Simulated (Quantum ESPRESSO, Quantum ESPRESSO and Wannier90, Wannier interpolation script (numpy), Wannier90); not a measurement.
**honeycomb GaAs sheet capped with I on both sides: spin Hall conductivity from Wannier functions**

How well does honeycomb GaAs sheet capped with I on both sides turn a charge current into a spin current?

Calculated with Quantum ESPRESSO and Wannier90; PBE, plane waves, spinors with spin–orbit coupling; Wannier interpolation.

**1. Starting point**

The cell holds 4 atoms: 1 Ga, 1 As and 2 I. Cell: a = 4.245 Å, b = 4.245 Å, c = 18.790 Å, α = 90.0°, β = 90.0°, γ = 120.0°. own sheet built from covalent radii, 13 A of vacuum; start for a relaxation. Vacuum lies along c.

 

**2. Coarse relaxation**

The built sheet is only a guess, so atoms and in-plane cell are relaxed first, cheaply: no spin–orbit coupling and a coarse mesh. The height of the cell is held.

relax.in

```
&control
  calculation = 'vc-relax', prefix = 'w', outdir = './tmp', pseudo_dir = './pseudo', forc_conv_thr = 2e-03, etot_conv_thr = 1e-5, nstep = 45
/
&system
  ibrav = 0, nat = 4, ntyp = 3
  ecutwfc = 76
  occupations = 'smearing', smearing = 'fd', degauss = 0.003675
/
&electrons
  conv_thr = 1e-09, mixing_beta = 0.4, electron_maxstep = 100
/
&ions
/
&cell
  cell_dofree = '2Dxy', press_conv_thr = 2.0
/
CELL_PARAMETERS angstrom
 4.2449490000 0.0000000000 0.0000000000
 -2.1224740000 3.6762340000 0.0000000000
 0.0000000000 0.0000000000 18.7900000000
ATOMIC_SPECIES
 Ga 1.0 Ga.upf
 As 1.0 As.upf
 I 1.0 I.upf
ATOMIC_POSITIONS crystal
 Ga 0.3333333300 0.6666666700 0.5155667900
 As 0.6666666700 0.3333333300 0.4836349100
 I 0.3333333300 0.6666666700 0.6544704600
 I 0.6666666700 0.3333333300 0.3463278300
K_POINTS automatic
 5 5 1 0 0 0
```

Command:

```
$ OMP_NUM_THREADS=1 mpirun -n 4 pw.x -nk 4 -in relax.in > relax.out
```

Log:

```text
[excerpt: banner, timings and solver notes left out]
Program PWSCF v.7.5 starts
     bravais-lattice index     =            0
     lattice parameter (alat)  =       8.0218  a.u.
     unit-cell volume          =    1978.7868 (a.u.)^3
     number of atoms/cell      =            4
     number of atomic types    =            3
     number of electrons       =        42.00
     number of Kohn-Sham states=           25
[...]
Called by electrons:
     Called by c_bands:
     Called by *egterg:
     Called by h_psi:
                                        0.00s GPU  (     900 calls)
     General routines
     Parallel routines
=------------------------------------------------------------------------------=
   JOB DONE.
=------------------------------------------------------------------------------=
=------------------------------------------------------------------------------=
   JOB DONE.
=------------------------------------------------------------------------------=
[key lines of the parts left out:]
!    total energy              =    -416.89593160 Ry
the Fermi energy is    -0.6119 ev
convergence has been achieved in  14 iterations
```

Wall time 4.2 min (4 MPI ranks of Arm Neoverse V1, shared host).

Over 10 geometries the lattice constant goes from 4.245 to 4.268 Å and the thickness between the outer atoms from 5.79 to 5.82 Å; the total force ends at 0.0022 eV/Å.

**3. Relaxation**

A finer mesh and a tighter force limit carry the relaxation on; a new start also renews the basis for the changed cell.

relax.in

```
&control
  calculation = 'vc-relax', prefix = 'w', outdir = './tmp', pseudo_dir = './pseudo', forc_conv_thr = 4e-04, etot_conv_thr = 1e-5, nstep = 45
/
&system
  ibrav = 0, nat = 4, ntyp = 3
  ecutwfc = 76
  occupations = 'smearing', smearing = 'fd', degauss = 0.003675
/
&electrons
  conv_thr = 1e-09, mixing_beta = 0.4, electron_maxstep = 100
/
&ions
/
&cell
  cell_dofree = '2Dxy', press_conv_thr = 0.5
/
CELL_PARAMETERS angstrom
 4.2675106029 0.0000000000 0.0000000000
 -2.1337553014 3.6957725930 0.0000000000
 0.0000000000 0.0000000000 18.7900000000
ATOMIC_SPECIES
 Ga 1.0 Ga.upf
 As 1.0 As.upf
 I 1.0 I.upf
ATOMIC_POSITIONS crystal
 Ga 0.3333333333 0.6666666667 0.5191339480
 As 0.6666666667 0.3333333333 0.4817268065
 I 0.3333333333 0.6666666667 0.6543458375
 I 0.6666666667 0.3333333333 0.3447933981
K_POINTS automatic
 6 6 1 0 0 0
```

Log:

```text
[excerpt: banner, timings and solver notes left out]
[banner, memory and clock lines left out]
     bravais-lattice index     =            0
     lattice parameter (alat)  =       8.0644  a.u.
     unit-cell volume          =    1999.8767 (a.u.)^3
     number of atoms/cell      =            4
     number of atomic types    =            3
     number of electrons       =        42.00
     number of Kohn-Sham states=           25
[...]
total   stress  (Ry/bohr**3)                   (kbar)     P=       -0.60
  -0.00000082   0.00000000   0.00000000           -0.12        0.00        0.00
   0.00000000  -0.00000082   0.00000000            0.00       -0.12        0.00
   0.00000000  -0.00000000  -0.00001061            0.00       -0.00       -1.56
     XML data file, charge density, pseudopotentials, collected wavefunctions
                                        0.00s GPU  (     641 calls)
                                        0.00s GPU  (     641 calls)
[key lines of the parts left out:]
!    total energy              =    -416.89677657 Ry
the Fermi energy is    -0.5895 ev
convergence has been achieved in  13 iterations
```

Elapsed: 3.3 min, on 4 MPI ranks.

Over 8 geometries the lattice constant goes from 4.268 to 4.266 Å and the thickness between the outer atoms from 5.82 to 5.82 Å; the total force ends at 0.0042 eV/Å.

**4. The state with spin–orbit coupling**

Without spin–orbit coupling the spin Hall conductivity of a non-magnetic crystal vanishes, so the run uses two-component states. It also sets the energy scale for the windows of the Wannier step.

scf.in

```
&control
  calculation = 'scf', prefix = 'w', outdir = './tmp', pseudo_dir = './pseudo'
/
&system
  ibrav = 0, nat = 4, ntyp = 3
  ecutwfc = 85
  occupations = 'smearing', smearing = 'fd', degauss = 0.003675
  nbnd = 55
  noncolin = .true., lspinorb = .true.
/
&electrons
  conv_thr = 1e-09, mixing_beta = 0.1, mixing_mode = 'plain', electron_maxstep = 100
/
CELL_PARAMETERS angstrom
 4.26579674 0.00000000 0.00000000
 -2.13289837 3.69428834 0.00000000
 0.00000000 0.00000000 18.79000000
ATOMIC_SPECIES
 Ga 1.0 Ga.upf
 As 1.0 As.upf
 I 1.0 I.upf
ATOMIC_POSITIONS crystal
 Ga 0.33333333 0.66666667 0.51947070
 As 0.66666667 0.33333333 0.48147782
 I 0.33333333 0.66666667 0.65446981
 I 0.66666667 0.33333333 0.34458166
K_POINTS automatic
 6 6 1 0 0 0
```

Command:

```
$ OMP_NUM_THREADS=1 mpirun -n 4 pw.x -nk 4 -in scf.in > scf.out
```

Log:

```text
[excerpt: banner, timings and solver notes left out]
[banner, memory and clock lines left out]
     bravais-lattice index     =            0
     lattice parameter (alat)  =       8.0612  a.u.
     unit-cell volume          =    1998.2707 (a.u.)^3
     number of atoms/cell      =            4
     number of atomic types    =            3
     number of electrons       =        42.00
     number of Kohn-Sham states=           55
     kinetic-energy cutoff     =      85.0000  Ry
     charge density cutoff     =     340.0000  Ry
     scf convergence threshold =      1.0E-09
     mixing beta               =       0.1000
     number of iterations used =            8  plain     mixing
     Exchange-correlation= PBE
                           (   1   4   3   4   0   0   0)
     Non magnetic calculation with spin-orbit
     celldm(1)=   8.061188  celldm(2)=   0.000000  celldm(3)=   0.000000
     celldm(4)=   0.000000  celldm(5)=   0.000000  celldm(6)=   0.000000
     crystal axes: (cart. coord. in units of alat)
               a(1) = (   1.000000   0.000000   0.000000 )
               a(2) = (  -0.500000   0.866025   0.000000 )
               a(3) = (   0.000000   0.000000   4.404804 )
     reciprocal axes: (cart. coord. in units 2 pi/alat)
               b(1) = (  1.000000  0.577350 -0.000000 )
               b(2) = (  0.000000  1.154701  0.000000 )
               b(3) = (  0.000000 -0.000000  0.227025 )
     PseudoPot. # 1 for Ga read from file:
     ./pseudo/Ga.upf
     Pseudo is Norm-conserving + core correction, Zval = 13.0
     Generated using ONCVPSP code by D. R. Hamann
     PseudoPot. # 2 for As read from file:
     ./pseudo/As.upf
     Pseudo is Norm-conserving + core correction, Zval = 15.0
     Generated using ONCVPSP code by D. R. Hamann
     PseudoPot. # 3 for I  read from file:
     ./pseudo/I.upf
     Pseudo is Norm-conserving + core correction, Zval =  7.0
     Generated using ONCVPSP code by D. R. Hamann
     atomic species   valence    mass     pseudopotential
     Ga               13.00     1.00000     Ga( 1.00)
     As               15.00     1.00000     As( 1.00)
     I                 7.00     1.00000     I ( 1.00)
      6 Sym. Ops. (no inversion) found
   Cartesian axes
     site n.     atom                  positions (alat units)
         1        Ga     tau(   1) = (  -0.0000000   0.5773503   2.2881668  )
[... cut ...]
    -0.9318  -0.9237   0.6662   0.6900   1.2896   1.2970   3.1987   3.2213
     4.9242   4.9592   5.1097   5.1285   5.1828   5.1862   5.4260
          k = 0.0000-0.5774 0.0000 ( 26468 PWs)   bands (ev):
   -37.0487 -37.0487 -36.9341 -36.9341 -36.3291 -36.3291 -36.2729 -36.2729
   -36.1777 -36.1777 -15.8173 -15.8173 -15.7972 -15.7972 -15.3822 -15.3822
   -15.3421 -15.3421 -15.3165 -15.3165 -13.3916 -13.3916 -12.3457 -12.3457
   -10.8169 -10.8169  -7.0200  -7.0200  -4.5953  -4.5953  -3.8085  -3.8085
    -3.2761  -3.2761  -2.9225  -2.9225  -2.6420  -2.6420  -1.6392  -1.6392
    -1.0455  -1.0455   0.5579   0.5579   1.3559   1.3559   2.9856   2.9856
     4.9193   4.9194   5.5313   5.5313   5.7134   5.7250   5.7395
          k = 0.1667 0.2887 0.0000 ( 26384 PWs)   bands (ev):
   -37.0488 -37.0487 -36.9342 -36.9342 -36.3292 -36.3291 -36.2729 -36.2729
   -36.1778 -36.1778 -15.8246 -15.8091 -15.8016 -15.7904 -15.3944 -15.3658
   -15.3459 -15.3364 -15.3188 -15.3155 -13.5615 -13.5598 -12.4943 -12.4940
   -11.1080 -11.1075  -6.2503  -6.2348  -4.4609  -4.3969  -3.6396  -3.5001
    -3.2653  -3.0986  -2.4175  -2.3563  -2.2295  -2.1156  -1.5353  -1.4658
    -1.0934  -1.0381   0.9700   1.0574   1.6678   1.7874   3.0432   3.0923
     3.8652   3.8741   4.8176   4.8471   5.0046   5.0431   5.4567
          k = 0.1667 0.4811 0.0000 ( 26453 PWs)   bands (ev):
   -37.0487 -37.0487 -36.9341 -36.9341 -36.3291 -36.3291 -36.2729 -36.2729
   -36.1777 -36.1777 -15.8240 -15.8121 -15.8050 -15.7864 -15.3983 -15.3672
   -15.3452 -15.3376 -15.3198 -15.3152 -13.3942 -13.3924 -12.3476 -12.3473
   -10.8215 -10.8212  -6.9085  -6.8801  -4.5541  -4.5240  -4.0754  -3.9277
    -3.6284  -3.3913  -2.8176  -2.7685  -2.5875  -2.4779  -1.9008  -1.8772
    -1.4542  -1.4058   1.1095   1.1717   1.9187   2.0090   3.2384   3.2660
     4.5228   4.5317   5.1674   5.1874   5.7382   5.7841   6.1619
          k = 0.3333 0.5774 0.0000 ( 26466 PWs)   bands (ev):
   -37.0487 -37.0487 -36.9341 -36.9341 -36.3291 -36.3291 -36.2729 -36.2729
   -36.1777 -36.1776 -15.8259 -15.8143 -15.8058 -15.7807 -15.4052 -15.3635
   -15.3458 -15.3361 -15.3208 -15.3151 -13.3386 -13.3364 -12.2976 -12.2973
   -10.7064 -10.7063  -7.0625  -7.0168  -4.5924  -4.4560  -4.4440  -4.3812
    -3.6497  -3.4437  -2.8641  -2.7191  -2.6873  -2.3763  -2.2168  -2.0952
    -1.9634  -1.8917   1.2371   1.2852   2.6524   2.7541   4.0350   4.0429
     4.3433   4.4350   4.9982   5.0946   6.0073   6.0531   6.5528
     the Fermi energy is    -0.4170 ev
!    total energy              =    -416.86158834 Ry
     estimated scf accuracy    <          6.1E-10 Ry
     smearing contrib. (-TS)   =      -0.00013137 Ry
     internal energy E=F+TS    =    -416.86145697 Ry
     The total energy is F=E-TS. E is the sum of the following terms:
     one-electron contribution =   -1318.37524114 Ry
     hartree contribution      =     671.29976428 Ry
     xc contribution           =    -105.16354605 Ry
     ewald contribution        =     335.37756595 Ry
     convergence has been achieved in  16 iterations
     XML data file, charge density, pseudopotentials, collected wavefunctions
                                        0.00s GPU  (     171 calls)
                                        0.00s GPU  (     171 calls)
```

Elapsed: 3.7 min, on 4 MPI ranks.

Read from the output:

```
Fermi energy : -0.417 eV
```

The run, held to time reversal, converged; its Fermi energy lies at -0.42 eV on this program's zero.

**5. States along a path**

A path that lies mostly off the mesh serves as the test of the interpolation.

bands.in

```
&control
  calculation = 'bands', prefix = 'w', outdir = './tmp', pseudo_dir = './pseudo', verbosity = 'low'
/
&system
  ibrav = 0, nat = 4, ntyp = 3
  ecutwfc = 85
  occupations = 'smearing', smearing = 'fd', degauss = 0.003675
  nbnd = 55
  noncolin = .true., lspinorb = .true.
/
&electrons
  conv_thr = 1e-09, mixing_beta = 0.1, mixing_mode = 'plain', electron_maxstep = 100, diago_full_acc = .true.
/
CELL_PARAMETERS angstrom
 4.26579674 0.00000000 0.00000000
 -2.13289837 3.69428834 0.00000000
 0.00000000 0.00000000 18.79000000
ATOMIC_SPECIES
 Ga 1.0 Ga.upf
 As 1.0 As.upf
 I 1.0 I.upf
ATOMIC_POSITIONS crystal
 Ga 0.33333333 0.66666667 0.51947070
 As 0.66666667 0.33333333 0.48147782
 I 0.33333333 0.66666667 0.65446981
 I 0.66666667 0.33333333 0.34458166
K_POINTS crystal_b
4
 0.00000000 0.00000000 0.00000000 10
 0.50000000 -0.00000000 0.00000000 10
 0.33333333 0.33333333 0.00000000 10
 0.00000000 0.00000000 0.00000000 10
```

Command:

```
$ OMP_NUM_THREADS=1 mpirun -n 4 pw.x -nk 4 -in bands.in > bands.out
```

Log:

```text
[excerpt: banner, timings and solver notes left out]
[banner, memory and clock lines left out]
     bravais-lattice index     =            0
     lattice parameter (alat)  =       8.0612  a.u.
     unit-cell volume          =    1998.2707 (a.u.)^3
     number of atoms/cell      =            4
     number of atomic types    =            3
     number of electrons       =        42.00
     number of Kohn-Sham states=           55
     kinetic-energy cutoff     =      85.0000  Ry
     charge density cutoff     =     340.0000  Ry
     Exchange-correlation= PBE
[...]
-37.0489 -37.0489 -36.9344 -36.9344 -36.3294 -36.3294 -36.2730 -36.2730
   -36.1781 -36.1781 -15.8168 -15.8168 -15.7945 -15.7945 -15.3778 -15.3778
   -15.3398 -15.3398 -15.3126 -15.3126 -13.8246 -13.8246 -12.7153 -12.7153
   -11.4531 -11.4531  -5.7954  -5.7954  -3.5537  -3.5537  -2.5641  -2.5641
    -2.2133  -2.2133  -1.6020  -1.6020  -0.9258  -0.9258  -0.8287  -0.8287
    -0.7265  -0.7265  -0.2879  -0.2879   0.8395   0.8395   3.1906   3.1906
     3.3337   3.3337   3.7202   3.7202   4.0467   4.0467   4.7265
     XML data file, pseudopotentials, collected wavefunctions
                                        0.00s GPU  (     771 calls)
                                        0.00s GPU  (     771 calls)
```

Run time: 10 min. Hardware: 4 MPI ranks; 41 min of CPU time.

**6. Non-self-consistent run**

This interface needs every point of a uniform mesh, without symmetry, and many empty states for the outer window.

nscf.in

```
&control
  calculation = 'nscf', prefix = 'w', outdir = './tmp', pseudo_dir = './pseudo', verbosity = 'low'
/
&system
  ibrav = 0, nat = 4, ntyp = 3
  ecutwfc = 85
  occupations = 'smearing', smearing = 'fd', degauss = 0.003675
  nbnd = 127
  noncolin = .true., lspinorb = .true.
  nosym = .true., noinv = .true.
/
&electrons
  conv_thr = 1e-09, mixing_beta = 0.1, mixing_mode = 'plain', electron_maxstep = 100, diago_full_acc = .true.
/
CELL_PARAMETERS angstrom
 4.26579674 0.00000000 0.00000000
 -2.13289837 3.69428834 0.00000000
 0.00000000 0.00000000 18.79000000
ATOMIC_SPECIES
 Ga 1.0 Ga.upf
 As 1.0 As.upf
 I 1.0 I.upf
ATOMIC_POSITIONS crystal
 Ga 0.33333333 0.66666667 0.51947070
 As 0.66666667 0.33333333 0.48147782
 I 0.33333333 0.66666667 0.65446981
 I 0.66666667 0.33333333 0.34458166
K_POINTS crystal
16
 0.0000000000 0.0000000000 0.0000000000 0.06250000
 0.0000000000 0.2500000000 0.0000000000 0.06250000
 0.0000000000 0.5000000000 0.0000000000 0.06250000
 ... (the rest of the uniform mesh)
```

Command:

```
$ OMP_NUM_THREADS=1 mpirun -n 4 pw.x -nk 4 -in nscf.in > nscf.out
```

Log:

```text
[excerpt: banner, timings and solver notes left out]
[banner, memory and clock lines left out]
     bravais-lattice index     =            0
     lattice parameter (alat)  =       8.0612  a.u.
     unit-cell volume          =    1998.2707 (a.u.)^3
     number of atoms/cell      =            4
     number of atomic types    =            3
     number of electrons       =        42.00
     number of Kohn-Sham states=          127
     kinetic-energy cutoff     =      85.0000  Ry
     charge density cutoff     =     340.0000  Ry
[...]
10.9854  10.9948  11.4838  11.5057  11.6798  11.6975  12.3844  12.3926
    12.6558  12.6761  12.9916  13.0406  13.0852  13.1260  13.5740  13.6054
    13.7029  13.7183  13.8631  13.9267  14.0238  14.0625  14.6054  14.6119
    14.8153  14.8216  14.9169  14.9221  15.2864  15.2907  15.3069  15.3162
    15.7234  15.7533  15.8341  15.8532  16.1074  16.1157  16.7631
     the Fermi energy is    -0.4827 ev
     (compare with:    -0.4170 eV, computed in scf)
     XML data file, pseudopotentials, collected wavefunctions
                                        0.00s GPU  (     411 calls)
                                        0.00s GPU  (     411 calls)
```

Wall time 17 min (4 MPI ranks).

**7. The interface to Wannier90**

Overlaps between neighbouring points give spreads and the position operator; the spin matrices serve the spin current.

pw2wan.in

```
&inputpp
  outdir = './tmp', prefix = 'w', seedname = 'w'
  write_mmn = .true., write_amn = .true., write_spn = .true., spn_formatted = .true.
/
```

Command:

```
$ OMP_NUM_THREADS=1 mpirun -n 4 pw2wannier90.x -in pw2wan.in > pw2wannier90.out
```

Log:

```text
[excerpt: banner, timings and solver notes left out]
[banner, memory and clock lines left out]
     Reading nscf_save data
     ./tmp/w.save/
     IMPORTANT: XC functional enforced from input :
     Exchange-correlation= PBE
                           (   1   4   3   4   0   0   0)
     Any further DFT definition will be discarded
     Please, verify this is what you really want
     Reading collected, re-writing distributed wavefunctions
      Spin CASE ( non-collinear )
  Wannier mode is: standalone
  -----------------
  *** Reading nnkp
  -----------------
[...]
-0.000005    0.577353    2.288164  1  1  1    1.000000
[... cut ...]
  *** Compute  A projections
  Number of local k points =       16
  AMN calculated
  ---------------
  *** Compute  M
  ---------------
  Number of local k points =       16
  MMN calculated
  ------------------
  *** Compute  Spin
  ------------------
  Number of local k points =       16
  SPIN calculated
  *** Orbital terms are not computed
  *** SHC terms are not computed
  ----------------
  *** Write bands
  ----------------
  *** Plot info is not printed
  *** Parity info is not printed
  ------------
  *** Stop pp
  ------------
     Internal routines:
     Internal routines:
```

The job ended after 87 s (4 MPI ranks; 5.8 min of CPU time).

(Continued in part 2 of 3.)

[Logs and program files are shortened in this print: banners, set-up blocks, solver, clock and traceback lines can be left out without a mark of their own.]

[Logs are printed without paths, hosts, clocks, repeated set-up lines and the standing remarks that a program may print on its own settings, such as how far it seeks lower states.]

[Hosts, paths, dates, database ids (printed as entryN), source tags and the programs' standing remarks are cut or masked in the printed files.]

[Where a cell is said to come from a database of computed structures, the database is the Materials Project.]

[Lattice constants of own cells that a recipe calls measured were typed without a cited source.]
